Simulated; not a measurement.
# Linear and quadratic Stark coefficients of the gap in a hypothetical PtSSe/SnS₂ stack

A gate across a two-layer semiconductor shifts its gap, and the rate of the shift tells how far apart the electron and hole states sit along the normal. The stack here is hypothetical: 1T-PtSSe under 1T-SnS₂ in AA stacking, built on a structure type and relaxed. Its gap has been computed without field and at four fields. These values are to give the linear and quadratic Stark coefficients, a picture of the band-edge states, and the gap at a fifth field, 0.3 V/Å, which is kept out of the fit.

| quantity | symbol | value | unit | origin |
| --- | --- | --- | --- | --- |
| gap without field | E_0 | 0.5396 | eV | computed [1] |
| withheld field, as in the vacuum outside | F^* | 0.3 | V/Å | setting of the series |
| distance between the outermost atomic planes | t | 7.842 | Å | computed [1] |

[1] Computed: unnamed code, plane-wave DFT, LDA, built-in PAW.

## A student's solution (contains a mistake)

I write the gap as E_g = E₀ + aF + bF². Dividing the shift by the field gives a straight line:

Y = (E_g − E₀)/F = a + bF

I fit it by least squares, with u and w the deviations of F and Y from their means.

Fitted rows; u = F less its mean, w = Y less its mean; the sums of the last two columns are S_xx and S_xy (computed: unnamed code, plane-wave DFT, LDA, built-in PAW):

| E_g (eV) | F (V/Å) | Y (e Å) | u | w | u² | u·w |
| --- | --- | --- | --- | --- | --- | --- |
| 0.5245 | −0.05 | 0.302 | −0.125 | 0.0020 | 0.015625 | −0.00025000 |
| 0.5546 | 0.05 | 0.300 | −0.025 | 0.0000 | 0.000625 | 0.00000000 |
| 0.5695 | 0.10 | 0.299 | 0.025 | −0.0010 | 0.000625 | −0.00002500 |
| 0.5993 | 0.20 | 0.299 | 0.125 | −0.0010 | 0.015625 | −0.00012500 |
| sum | 0.30 | 1.200 |  |  | 0.032500 | −0.00040000 |
| mean | 0.075 | 0.3000 |  |  |  |  |

The slope is

b = S_xy/S_xx = (−4.0000×10⁻⁴)/0.032500 = −0.0123 e Å²/V

and the intercept is

a = Ȳ − bF̄ = 0.3000 + 0.0123 × 0.075 = 0.3009 e Å

Gate fields are usually quoted in V/nm, so I convert the small-field tuning rate:

dE_g/dF = 0.3009 × 10 × 10³ = 3010 meV per V/nm

A weak gate field therefore changes the gap completely.

## A tutor's comments: the size of the Stark shift

The fit is right, but the last conversion is not. One V/nm is a tenth of a V/Å, not ten of them. The table gives the error away: the student's rate means a shift of about 3 eV at 1 V/nm, whereas the strongest fitted field, 0.20 V/Å or 2 V/nm, moves the gap by only 0.5993 − 0.5396 ≈ 0.06 eV. The correct step is

dE_g/dF = 0.3009 eV/(V/Å) × 0.1 (V/Å)/(V/nm) × 10³ meV/eV = 30.1 meV per V/nm

The row at 0.10 V/Å, which is 1 V/nm, confirms it with a shift of 0.5695 − 0.5396 ≈ 0.03 eV.

F is the field in the vacuum outside the stack, that is, the displacement field over ε₀. The field inside a gate insulator must be multiplied by the insulator's relative permittivity before this rate is applied.

## Where the two coefficients come from

A field F along z adds eFz to an electron's energy, and the induced charge opposes it. If the induced potential is taken as proportional to F, the whole perturbation is eFζ, where ζ is the coordinate z lessened by screening. To first order each edge moves by the mean of this term in its own state, so

a = e(⟨ζ⟩_c − ⟨ζ⟩_v) = e(z_c − z_v)/ε_eff

Here z_c and z_v are the centres of the conduction and valence edge states, and the second equality defines ε_eff. Since a in eV per V/Å is a length in Å, |a| measures the effective separation d/ε_eff.

To second order, for a non-degenerate edge n at fixed in-plane wavevector,

δE_n = e²F² Σ_m |⟨m|ζ|n⟩|²/(E_n − E_m), with m ≠ n

The coefficient b is this sum for the conduction edge less that for the valence edge, without the factor F². Higher conduction states push the conduction edge down and deeper valence states push the valence edge up, which makes b negative. Mixing across the gap pushes the edges apart and makes b positive. Any part of the induced potential that grows as F² is also absorbed in b.

If the stack had a mirror plane parallel to the layers, or an inversion centre, a would vanish for non-degenerate edges. This stack has neither.

## How firmly the curvature is known

Residuals of the line, Y less (intercept + slope × F) (arithmetic):

| F | Y | line | residual |
| --- | --- | --- | --- |
| −0.05 | 0.302 | 0.3015 | 0.0005 |
| 0.05 | 0.300 | 0.3003 | −0.0003 |
| 0.10 | 0.299 | 0.2997 | −0.0007 |
| 0.20 | 0.299 | 0.2984 | 0.0006 |

The scatter is found by taking each residual from the printed Y, a and b, before rounding it to the last digit of the table. The squares are summed and divided by n − 2 = 2, and the root is taken:

s = √[Σr_i²/(n − 2)] = 7.3×10⁻⁴ e Å

A change of 0.0001 eV in one gap, its last printed digit, moves Y at ±0.05 V/Å by 0.002 e Å. The whole fall of Y across the table is only 0.003 e Å. The table therefore fixes the linear coefficient well but by itself supports the negative sign of b only weakly. The gaps on the regular k mesh of the same runs, kept to more digits, settle the sign: their Y falls steadily as F rises. Mixing with neighbours on the same side of the gap is the likely cause.

## Where the electron and hole sit

As a share of the distance between the outermost atomic planes, the effective separation is

|a|/t = 0.3009/7.842 = 0.038

This small share could mean strong screening or edge states with nearby centres. The full calculation points to screening. The mid-planes of the two layers are roughly 5 Å apart, yet zone-centre levels belonging to different layers shift against each other by only about 0.4 eV per V/Å. The fitted a is most of that, so the small share does not mean that electron and hole sit together: the two edges lie mainly on different layers.

With z pointing up from PtSSe to SnS₂, the positive a tells which is which: the conduction edge lies mainly on SnS₂ and the valence edge mainly on PtSSe.

## The gap at the withheld field

With both terms,

E* = E₀ + F*(a + bF*) = 0.5396 + 0.3000 × (0.3009 − 0.0123 × 0.3000) = 0.629 eV

With the linear term alone,

E*_lin = E₀ + aF* = 0.5396 + 0.3009 × 0.3000 = 0.630 eV

The field lies outside the fitted range, so an error in the slope is magnified by the distance from the mean field. The standard error of Y there is

σ_pred = s√[1 + 1/n + (F* − F̄)²/S_xx]

σ_pred = 7.3×10⁻⁴ × √(1 + 1/4 + 1.558) = 0.0012 e Å

Multiplied by F*, this is about 0.0004 eV in the gap. It is a guide only, because the scatter of computed rows is misfit and rounding rather than random error.

| quantity | estimate | reference | unit | estimate less reference |
| --- | --- | --- | --- | --- |
| gap at 0.3 V/Å, two terms | 0.629 | 0.629 (a) | eV | 0 |
| the same, linear term alone | 0.630 | 0.629 (a) | eV | +0.0010 |

(a) Full calculation of the withheld field, by the program, plane-wave DFT, LDA, built-in PAW.

The two-term prediction agrees with the full calculation to the printed digit. The linear estimate is one unit higher in that digit, too little by itself to establish the curvature. Because the reference comes from the same LDA method as the fitted rows, the agreement tests the extrapolation in field, not the gap of a real stack.

## What limits the accuracy

For the gap itself the limiting input is E₀. LDA commonly understates gaps of such semiconductors by several tenths of an eV or more, and an error common to all the rows passes one to one into E*. It can easily exceed the whole Stark shift of about 0.09 eV.

The shift is sounder, since a common error cancels in it. It scales almost linearly with a, so a 10% error in a changes the predicted gap by about 0.009 eV. Such an error could arise if LDA misplaces the levels of one layer against the other and so alters how the edge states are shared. The atoms were also held at their zero-field places; under a static gate they can move, and their added screening would probably reduce a. At much stronger fields the expansion itself fails once another state becomes the band edge.

Measured cost of this study's runs, whether or not they are used above (LDA, SnPtSeS3, 6 atoms, k-mesh 18×18×1, cutoff 420 eV), all on 4 threads of Arm Neoverse V2, shared host:

| run | runs | wall time |
| --- | --- | --- |
| SCF, bands and DOS | 2 | 28 to 31 s each |
| SCF and bands | 4 | 20 s each |
